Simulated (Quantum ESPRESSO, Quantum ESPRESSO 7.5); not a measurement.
**1T-CdI2, 1 layer: solver and mixing choices**

Aim: which eigensolver and mixing brings 1T-CdI2, 1 layer to self-consistency fastest, and whether the result stays the same.

Method: plane-wave DFT, PBE, GBRV ultrasoft pseudopotentials, in Quantum ESPRESSO 7.5.

### Step 1. The structure

The cell holds 3 atoms: 2 I and 1 Cd. Its edges and angles: a = 4.330 Å, b = 4.330 Å, c = 19.423 Å, α = 90.0°, β = 90.0°, γ = 120.0°. It derives from CdI2. Vacuum lies along c.

### Step 2. SCF with pw.x: david, local-TF mixing, beta 0.4, history 8

The first run is the reference of the series.

c0.in reads:

```
&control
  prefix = 'c0'
  outdir = './out'
  pseudo_dir = './pseudo'
  calculation = 'scf'
  tprnfor = .true.
/
&system
  ibrav = 0
  nat = 3
  ntyp = 2
  ecutwfc = 40
  ecutrho = 200
  occupations = 'smearing'
  smearing = 'fd'
  degauss = 0.004
  assume_isolated = 'esm'
  esm_bc = 'bc1'
/
&electrons
  conv_thr = 1e-07
  mixing_beta = 0.4
  electron_maxstep = 80
  mixing_mode = 'local-TF'
  diagonalization = 'david'
  mixing_ndim = 8
/
ATOMIC_SPECIES
  I   126.9045  i_pbe_v1.uspp.F.UPF
  Cd  112.4140  cd_pbe_v1.uspp.F.UPF
CELL_PARAMETERS angstrom
  4.33000000000000 0.00000000000000 0.00000000000000
  -2.16500000000000 3.74988999838662 0.00000000000000
  0.00000000000000 0.00000000000000 19.42293265830206
ATOMIC_POSITIONS crystal
  I   0.666666666667 0.333333333333 -0.062372987152
  Cd  0.000000000000 0.000000000000 0.000000000000
  I   0.333333333333 0.666666666667 0.062372987152
K_POINTS automatic
  6 6 1 0 0 0
```

Command:

```
$ OMP_NUM_THREADS=1 mpirun -n 4 pw.x -nk 2 -in c0.in > c0.out
```

What it wrote:

```text
Program PWSCF v.7.5 starts
[citation notice left out]

     Parallel version (MPI & OpenMP), running on       4 processor cores
     Number of MPI processes:                 4
     Threads/MPI process:                     1

     MPI processes distributed on     1 nodes
[...]
Current dimensions of program PWSCF are:
     Max number of different atomic species (ntypx) = 10
     Max number of k-points (npk) =  40000
     Max angular momentum in pseudopotentials (lmaxx) =  4
     Message from routine setup:
     using ibrav=0 with symmetry is DISCOURAGED, use correct ibrav instead

     K-points division:     npool     =       2
     R & G space division:  proc/nbgrp/npool/nimage =       2
     Subspace diagonalization in iterative solution of the eigenvalue problem:
     a serial algorithm will be used

     Parallelization info
     --------------------
     sticks:   dense  smooth     PW     G-vecs:    dense   smooth      PW
     Min         462     372    105                50904    36420    5739
     Max         463     373    106                50913    36435    5746
     Sum         925     745    211               101817    72855   11485

     Using Slab Decomposition

     bravais-lattice index     =            0
     lattice parameter (alat)  =       8.1825  a.u.
     unit-cell volume          =    2128.2264 (a.u.)^3
     number of atoms/cell      =            3
     number of atomic types    =            2
     number of electrons       =        26.00
     number of Kohn-Sham states=           17
     kinetic-energy cutoff     =      40.0000  Ry
     charge density cutoff     =     200.0000  Ry
     scf convergence threshold =      1.0E-07
     mixing beta               =       0.4000
     number of iterations used =            8  local-TF  mixing
     Exchange-correlation= SLA  PW   PBE  PBE
                           (   1   4   3   4   0   0   0)

     Effective Screening Medium Method
     =================================
     Boundary Conditions: Vacuum-Slab-Vacuum
     total charge in unit cell        =   0.0000
     grid points for fit at edges     =        4

     celldm(1)=   8.182514  celldm(2)=   0.000000  celldm(3)=   0.000000
     celldm(4)=   0.000000  celldm(5)=   0.000000  celldm(6)=   0.000000

     crystal axes: (cart. coord. in units of alat)
               a(1) = (   1.000000   0.000000   0.000000 )
               a(2) = (  -0.500000   0.866025   0.000000 )
               a(3) = (   0.000000   0.000000   4.485666 )

     reciprocal axes: (cart. coord. in units 2 pi/alat)
               b(1) = (  1.000000  0.577350 -0.000000 )
               b(2) = (  0.000000  1.154701  0.000000 )
               b(3) = (  0.000000 -0.000000  0.222932 )

     PseudoPot. # 1 for I  read from file:
     ./pseudo/i_pbe_v1.uspp.F.UPF
     Pseudo is Ultrasoft + core correction, Zval =  7.0
     Generated by new atomic code, or converted to UPF format
     Using radial grid of  893 points,  6 beta functions with:
                l(1) =   0
                l(2) =   0
                l(3) =   1
                l(4) =   1
                l(5) =   2
                l(6) =   2
     Q(r) pseudized with  8 coefficients,  rinner =    1.500   1.500   1.500
                                                       1.500   1.500

     PseudoPot. # 2 for Cd read from file:
     ./pseudo/cd_pbe_v1.uspp.F.UPF
     Pseudo is Ultrasoft + core correction, Zval = 12.0
     Generated by new atomic code, or converted to UPF format
     Using radial grid of  889 points,  6 beta functions with:
                l(1) =   0
                l(2) =   0
                l(3) =   1
                l(4) =   1
                l(5) =   2
                l(6) =   2
     Q(r) pseudized with  6 coefficients,  rinner =    1.000   1.000   1.000
                                                       1.000   1.000

     atomic species   valence    mass     pseudopotential
     I                 7.00   126.90450     I ( 1.00)
     Cd               12.00   112.41400     Cd( 1.00)

     12 Sym. Ops., with inversion, found

   Cartesian axes

     site n.     atom                  positions (alat units)
         1        I      tau(   1) = (   0.5000000   0.2886751  -0.2797844  )
         2        Cd     tau(   2) = (   0.0000000   0.0000000   0.0000000  )
         3        I      tau(   3) = (  -0.0000000   0.5773503   0.2797844  )

     number of k points=     7  Fermi-Dirac smearing, width (Ry)=  0.0040
                       cart. coord. in units 2pi/alat
        k(    1) = (   0.0000000   0.0000000   0.0000000), wk =   0.0555556
        k(    2) = (   0.0000000   0.1924501   0.0000000), wk =   0.3333333
        k(    3) = (   0.0000000   0.3849002   0.0000000), wk =   0.3333333
        k(    4) = (   0.0000000  -0.5773503   0.0000000), wk =   0.1666667
        k(    5) = (   0.1666667   0.2886751   0.0000000), wk =   0.3333333
        k(    6) = (   0.1666667   0.4811252   0.0000000), wk =   0.6666667
        k(    7) = (   0.3333333   0.5773503   0.0000000), wk =   0.1111111

     Dense  grid:   101817 G-vectors     FFT dimensions: (  40,  40, 180)

     Smooth grid:    72855 G-vectors     FFT dimensions: (  36,  36, 150)

     Estimated max dynamical RAM per process >     118.61 MB

     Estimated total dynamical RAM >     449.59 MB

     Check: negative core charge=   -0.000002

     Initial potential from superposition of free atoms

     starting charge      25.4997, renormalised to      26.0000

     negative rho (up, down):  2.147E-02 0.000E+00
     Starting wfcs are   17 randomized atomic wfcs

     total cpu time spent up to now is        0.7 secs

     per-process dynamical memory:    44.6 Mb

     Self-consistent Calculation

     iteration #  1     ecut=    40.00 Ry     beta= 0.40
     Davidson diagonalization with overlap
     ethr =  1.00E-02,  avg # of iterations =  6.7

     Threshold (ethr) on eigenvalues was too large:
     Diagonalizing with lowered threshold

     Davidson diagonalization with overlap
     c_bands:  1 eigenvalues not converged
     c_bands:  1 eigenvalues not converged
     ethr =  1.29E-04,  avg # of iterations = 18.3

     negative rho (up, down):  2.137E-02 0.000E+00

     total cpu time spent up to now is        3.4 secs

     total energy              =    -246.04084459 Ry
     estimated scf accuracy    <       0.03155705 Ry

     iteration #  2     ecut=    40.00 Ry     beta= 0.40
[...]
negative rho (up, down):  2.327E-02 0.000E+00

[...]
total energy              =    -246.03105583 Ry
     estimated scf accuracy    <       0.01987207 Ry

     iteration #  3     ecut=    40.00 Ry     beta= 0.40
[...]
negative rho (up, down):  2.375E-02 0.000E+00

[...]
total energy              =    -246.04036186 Ry
     estimated scf accuracy    <       0.00124744 Ry

     iteration #  4     ecut=    40.00 Ry     beta= 0.40
[...]
c_bands:  1 eigenvalues not converged
     c_bands:  2 eigenvalues not converged
     c_bands:  2 eigenvalues not converged
     c_bands:  1 eigenvalues not converged
[...]
negative rho (up, down):  2.413E-02 0.000E+00

[...]
total energy              =    -246.04188738 Ry
     estimated scf accuracy    <       0.00039782 Ry

     iteration #  5     ecut=    40.00 Ry     beta= 0.40
[...]
c_bands:  1 eigenvalues not converged
     c_bands:  3 eigenvalues not converged
[...]
negative rho (up, down):  2.466E-02 0.000E+00

[...]
total energy              =    -246.04199479 Ry
     estimated scf accuracy    <       0.00019072 Ry

     iteration #  6     ecut=    40.00 Ry     beta= 0.40
[...]
c_bands:  2 eigenvalues not converged
[...]
negative rho (up, down):  2.427E-02 0.000E+00

[...]
total energy              =    -246.04205426 Ry
     estimated scf accuracy    <       0.00003421 Ry

     iteration #  7     ecut=    40.00 Ry     beta= 0.40
[...]
c_bands:  2 eigenvalues not converged
[...]
negative rho (up, down):  2.353E-02 0.000E+00

[...]
total energy              =    -246.04209801 Ry
     estimated scf accuracy    <       0.00002822 Ry

     iteration #  8     ecut=    40.00 Ry     beta= 0.40
[...]
c_bands:  1 eigenvalues not converged
[...]
negative rho (up, down):  2.239E-02 0.000E+00

[...]
total energy              =    -246.04212897 Ry
     estimated scf accuracy    <       0.00001151 Ry

     iteration #  9     ecut=    40.00 Ry     beta= 0.40
[...]
negative rho (up, down):  2.192E-02 0.000E+00

[...]
total energy              =    -246.04216732 Ry
     estimated scf accuracy    <       0.00000309 Ry

     iteration # 10     ecut=    40.00 Ry     beta= 0.40
[...]
negative rho (up, down):  2.169E-02 0.000E+00

[...]
total energy              =    -246.04218969 Ry
     estimated scf accuracy    <       0.00000146 Ry

     iteration # 11     ecut=    40.00 Ry     beta= 0.40
[...]
negative rho (up, down):  2.157E-02 0.000E+00

[...]
total energy              =    -246.04220302 Ry
     estimated scf accuracy    <       0.00000031 Ry

     iteration # 12     ecut=    40.00 Ry     beta= 0.40
[...]
negative rho (up, down):  2.153E-02 0.000E+00

[...]
End of self-consistent calculation

          k = 0.0000 0.0000 0.0000 (  9115 PWs)   bands (ev):

   -19.3853 -17.6253 -14.4918 -14.4918 -14.0279 -13.9908 -13.9908  -9.1452
    -7.2430  -7.2430  -6.8868  -6.8868  -6.7181  -3.4074  -2.0791  -0.7960
    -0.7960

          k = 0.0000 0.1925 0.0000 (  9082 PWs)   bands (ev):

   -19.2056 -17.7335 -14.4432 -14.2964 -14.0209 -13.9946 -13.9835  -9.5045
    -8.4665  -8.0198  -7.1768  -6.4254  -6.3361  -2.7683  -1.6322  -0.8235
    -0.1507

          k = 0.0000 0.3849 0.0000 (  9090 PWs)   bands (ev):

   -18.7593 -17.9707 -14.3566 -14.1416 -13.9803 -13.9725 -13.7812 -10.6466
    -9.3532  -8.8367  -7.3829  -6.3953  -6.2084  -3.0413  -1.0696   0.1693
     0.3925

          k = 0.0000-0.5774 0.0000 (  9106 PWs)   bands (ev):

   -18.3573 -18.2281 -14.3238 -14.1891 -13.9557 -13.9442 -13.5931 -11.1104
    -9.7935  -9.1638  -7.3549  -6.5003  -6.1687  -3.2573  -0.9380   0.7140
     1.6744

          k = 0.1667 0.2887 0.0000 (  9074 PWs)   bands (ev):

   -18.8927 -17.8969 -14.3578 -14.1220 -14.0288 -13.9566 -13.8930 -10.3052
    -9.2819  -8.7256  -7.0276  -6.6425  -6.2502  -2.6030  -0.9034  -0.2527
    -0.0962

          k = 0.1667 0.4811 0.0000 (  9094 PWs)   bands (ev):

   -18.4608 -18.1169 -14.2492 -14.1294 -13.9943 -13.9460 -13.6982 -11.1494
    -9.6730  -9.2295  -7.6186  -6.4272  -6.1794  -2.6342  -0.1017   0.4295
     0.7291

[...]
the Fermi energy is    -4.7026 ev

!    total energy              =    -246.04220945 Ry
     estimated scf accuracy    <       0.00000010 Ry
     smearing contrib. (-TS)   =      -0.00000000 Ry
     internal energy E=F+TS    =    -246.04220945 Ry

     The total energy is F=E-TS. E is the sum of the following terms:
     one-electron contribution =     308.69036442 Ry
     hartree contribution      =    -147.76002361 Ry
     xc contribution           =    -136.53981288 Ry
     ewald contribution        =    -270.43273738 Ry

     convergence has been achieved in  12 iterations

     negative rho (up, down):  2.153E-02 0.000E+00

     Forces acting on atoms (cartesian axes, Ry/au):

     atom    1 type  1   force =     0.00000000    0.00000000   -0.12903933
     atom    2 type  2   force =     0.00000000    0.00000000    0.00000000
     atom    3 type  1   force =     0.00000000   -0.00000000    0.12903933

     Total force =     0.182489     Total SCF correction =     0.000160

[...]
=------------------------------------------------------------------------------=
   JOB DONE.
=------------------------------------------------------------------------------=
[...]
```

Run time: 18 s. Hardware: 4 MPI ranks of Arm Neoverse V2, shared host; peak memory 0.66 GiB; 69 s of CPU time.

This step gave:

- free energy: -3347.5748 eV
- Fermi energy: -4.703 eV
- valence top, on the run's zero: -6.169 eV
- conduction bottom, on the run's zero: -3.407 eV
- gap by band count: 2.761 eV
- vacuum line at the lower end of the cell, over the valence top: 6.169 eV
- vacuum line at the upper end of the cell, over the valence top: 6.169 eV

Electrostatic potential energy of an electron; zero at the highest filled level of the SCF mesh. The potential energy, planar mean by z:

| z (Å) | potential energy, planar mean (eV) |
| --- | --- |
| -9 | 6.17 |
| -8 | 6.17 |
| -7 | 6.17 |
| -6 | 6.17 |
| -5 | 6.17 |
| -4 | 6.15 |
| -3 | 5.88 |
| -2 | 0.721 |
| -1 | -10.7 |
| 0 | -5.71 |
| 1 | -10.7 |
| 2 | 0.721 |
| 3 | 5.88 |
| 4 | 6.15 |
| 5 | 6.17 |
| 6 | 6.17 |
| 7 | 6.17 |
| 8 | 6.17 |
| 9 | 6.17 |

The program's own clock; routines nest. Time by routine:

| routine | wall time (s) | calls |
| --- | --- | --- |
| PWSCF | 16.88 | 1 |
| electrons | 15.92 | 1 |
| c_bands | 9.56 | 13 |
| cegterg | 8.43 | 52 |
| h_psi | 6.66 | 507 |
| fftw | 5.97 | 8386 |
| vloc_psi | 5.81 | 507 |
| mix_rho | 2.31 | 13 |
| sum_band | 2.28 | 13 |
| ffts | 1.35 | 1379 |
| newd | 1.31 | 13 |
| v_of_rho | 0.58 | 13 |
| init_run | 0.56 | 1 |
| calbec | 0.53 | 575 |

The vacuum levels are read from the outermost 0.7 Å of the cell on either side.

The run needed 12 iterations to bring the estimated error under 1e-07 Ry; the largest force on any atom, held or free, is 3.32 eV/Å, so this geometry is far from relaxed and its levels are not those of the real material.

Inside the slab this potential holds the local part of the pseudopotentials, which can be repulsive at the nuclei; only its value in the vacuum has a meaning of its own.

### Step 3. Self-consistent run: david, plain mixing, beta 0.4, history 8

c1.in, as its differences from the input of step 2:

```diff
@@ -1,3 +1,3 @@
 &control
-  prefix = 'c0'
+  prefix = 'c1'
   outdir = './out'
@@ -23,3 +23,3 @@
   electron_maxstep = 80
-  mixing_mode = 'local-TF'
+  mixing_mode = 'plain'
   diagonalization = 'david'
```

Command:

```
$ OMP_NUM_THREADS=1 mpirun -n 4 pw.x -nk 2 -in c1.in > c1.out
```

What it wrote:

```text
[banner, memory and clock lines left out]
Program PWSCF v.7.5 starts
[...]
Message from routine setup:
[...]
number of electrons       =        26.00
     number of Kohn-Sham states=           17
     kinetic-energy cutoff     =      40.0000  Ry
     charge density cutoff     =     200.0000  Ry
[...]
number of k points=     7  Fermi-Dirac smearing, width (Ry)=  0.0040
[...]
Dense  grid:   101817 G-vectors     FFT dimensions: (  40,  40, 180)
[...]
negative rho (up, down):  2.147E-02 0.000E+00
     Starting wfcs are   17 randomized atomic wfcs
[...]
negative rho (up, down):  2.110E-02 0.000E+00
[...]
estimated scf accuracy    <       0.03155705 Ry
[...]
negative rho (up, down):  2.113E-02 0.000E+00
[...]
estimated scf accuracy    <       0.00431484 Ry
[...]
negative rho (up, down):  2.139E-02 0.000E+00
[...]
estimated scf accuracy    <       0.00131494 Ry
[...]
negative rho (up, down):  2.141E-02 0.000E+00
[...]
estimated scf accuracy    <       0.00034378 Ry
[...]
negative rho (up, down):  2.144E-02 0.000E+00
[...]
estimated scf accuracy    <       0.00009540 Ry
[...]
negative rho (up, down):  2.149E-02 0.000E+00
[...]
estimated scf accuracy    <       0.00006101 Ry
[...]
negative rho (up, down):  2.151E-02 0.000E+00
[...]
estimated scf accuracy    <       0.00000337 Ry
[...]
negative rho (up, down):  2.152E-02 0.000E+00
[...]
estimated scf accuracy    <       0.00000174 Ry
[...]
negative rho (up, down):  2.152E-02 0.000E+00
[...]
estimated scf accuracy    <       0.00000052 Ry
[...]
negative rho (up, down):  2.153E-02 0.000E+00
[...]
the Fermi energy is    -4.7030 ev
!    total energy              =    -246.04220938 Ry
     estimated scf accuracy    <       0.00000009 Ry
     smearing contrib. (-TS)   =      -0.00000000 Ry
     internal energy E=F+TS    =    -246.04220938 Ry
[...]
one-electron contribution =     308.69529038 Ry
     hartree contribution      =    -147.76540173 Ry
     xc contribution           =    -136.53936065 Ry
     ewald contribution        =    -270.43273738 Ry
     convergence has been achieved in  10 iterations
     negative rho (up, down):  2.153E-02 0.000E+00
[...]
Total force =     0.182632     Total SCF correction =     0.000195
[...]
```

The job ended after 15 s (4 MPI ranks; peak memory 0.39 GiB).

This step gave:

| Property | Result |
| --- | --- |
| valence top, on the run's zero | -6.168 eV |
| conduction bottom, on the run's zero | -3.406 eV |
| gap by band count | 2.762 eV |
| vacuum line at the lower end of the cell, over the valence top | 6.168 eV |
| vacuum line at the upper end of the cell, over the valence top | 6.168 eV |

The program's own clock; routines nest. Time by routine:

| routine | wall time (s) | calls |
| --- | --- | --- |
| PWSCF | 14.66 | 1 |
| electrons | 13.81 | 1 |
| c_bands | 10.1 | 11 |
| cegterg | 9.29 | 44 |
| h_psi | 7.32 | 460 |
| fftw | 6.42 | 7800 |
| vloc_psi | 6.38 | 460 |
| sum_band | 2.1 | 11 |
| newd | 1.08 | 11 |
| calbec | 0.58 | 520 |
| v_of_rho | 0.55 | 11 |
| init_run | 0.47 | 1 |
| h_psi:calbec | 0.47 | 460 |
| add_vuspsi | 0.45 | 460 |

Counted from each run's own zero (the valence top), the vacuum level differs from the first run's by -1 meV.

### Step 4. Ground state: david, plain mixing, beta 0.7, history 8

c2.in, as its differences from the input of step 3:

```diff
@@ -1,3 +1,3 @@
 &control
-  prefix = 'c1'
+  prefix = 'c2'
   outdir = './out'
@@ -21,3 +21,3 @@
   conv_thr = 1e-07
-  mixing_beta = 0.4
+  mixing_beta = 0.7
   electron_maxstep = 80
```

Command:

```
$ OMP_NUM_THREADS=1 mpirun -n 4 pw.x -nk 2 -in c2.in > c2.out
```

What it wrote:

```text
[banner, memory and clock lines left out]
Program PWSCF v.7.5 starts
[...]
Message from routine setup:
[...]
number of electrons       =        26.00
     number of Kohn-Sham states=           17
     kinetic-energy cutoff     =      40.0000  Ry
     charge density cutoff     =     200.0000  Ry
[...]
number of k points=     7  Fermi-Dirac smearing, width (Ry)=  0.0040
[...]
Dense  grid:   101817 G-vectors     FFT dimensions: (  40,  40, 180)
[...]
negative rho (up, down):  2.147E-02 0.000E+00
     Starting wfcs are   17 randomized atomic wfcs
[...]
negative rho (up, down):  2.090E-02 0.000E+00
[...]
estimated scf accuracy    <       0.03155705 Ry
[...]
negative rho (up, down):  2.122E-02 0.000E+00
[...]
estimated scf accuracy    <       0.01006529 Ry
[...]
negative rho (up, down):  2.140E-02 0.000E+00
[...]
estimated scf accuracy    <       0.00041949 Ry
[...]
negative rho (up, down):  2.147E-02 0.000E+00
[...]
estimated scf accuracy    <       0.00025687 Ry
[...]
negative rho (up, down):  2.150E-02 0.000E+00
[...]
estimated scf accuracy    <       0.00020794 Ry
[...]
negative rho (up, down):  2.151E-02 0.000E+00
[...]
estimated scf accuracy    <       0.00001802 Ry
[...]
negative rho (up, down):  2.151E-02 0.000E+00
[...]
estimated scf accuracy    <       0.00001430 Ry
[...]
negative rho (up, down):  2.152E-02 0.000E+00
[...]
estimated scf accuracy    <       0.00000922 Ry
[...]
negative rho (up, down):  2.153E-02 0.000E+00
[...]
estimated scf accuracy    <       0.00000052 Ry
[...]
negative rho (up, down):  2.153E-02 0.000E+00
[...]
estimated scf accuracy    <       0.00000047 Ry
[...]
negative rho (up, down):  2.153E-02 0.000E+00
[...]
estimated scf accuracy    <       0.00000031 Ry
[...]
negative rho (up, down):  2.153E-02 0.000E+00
[...]
the Fermi energy is    -4.7030 ev
!    total energy              =    -246.04220945 Ry
     estimated scf accuracy    <       0.00000002 Ry
     smearing contrib. (-TS)   =      -0.00000000 Ry
     internal energy E=F+TS    =    -246.04220945 Ry
[...]
one-electron contribution =     308.68899963 Ry
     hartree contribution      =    -147.75880147 Ry
     xc contribution           =    -136.53967023 Ry
     ewald contribution        =    -270.43273738 Ry
     convergence has been achieved in  12 iterations
     negative rho (up, down):  2.153E-02 0.000E+00
[...]
Total force =     0.182333     Total SCF correction =     0.000379
[...]
```

Run time: 17 s. Hardware: 4 MPI ranks; peak memory 0.39 GiB; 68 s of CPU time.

Numbers from this step:

```
conduction bottom, on the run's zero : -3.407 eV
gap by band count                    : 2.761 eV
```

The program's own clock; routines nest. Time by routine:

| routine | wall time (s) | calls |
| --- | --- | --- |
| PWSCF | 16.49 | 1 |
| electrons | 15.61 | 1 |
| c_bands | 11.42 | 13 |
| cegterg | 10.13 | 52 |
| h_psi | 7.99 | 509 |
| fftw | 7.04 | 9062 |
| vloc_psi | 6.97 | 509 |
| sum_band | 2.39 | 13 |
| newd | 1.22 | 13 |
| calbec | 0.63 | 577 |
| v_of_rho | 0.6 | 13 |
| h_psi:calbec | 0.51 | 509 |
| init_run | 0.49 | 1 |
| add_vuspsi | 0.49 | 509 |

Counted from each run's own zero (the valence top), the vacuum level differs from the first run's by -1 meV.

(Continued in part 2 of 3.)

[Logs are printed without paths, hosts, clocks, repeated set-up lines and the standing remarks that a program may print on its own settings, such as how far it seeks lower states.]

[Hosts, paths, dates, database ids (printed as entryN), source tags and the programs' standing remarks are cut or masked in the printed files.]

[Maps of the electrostatic potential energy from the unnamed code leave out the sawtooth potential of an applied field or a dipole correction, so their vacuum need not be flat; planar profiles and work functions include it.]
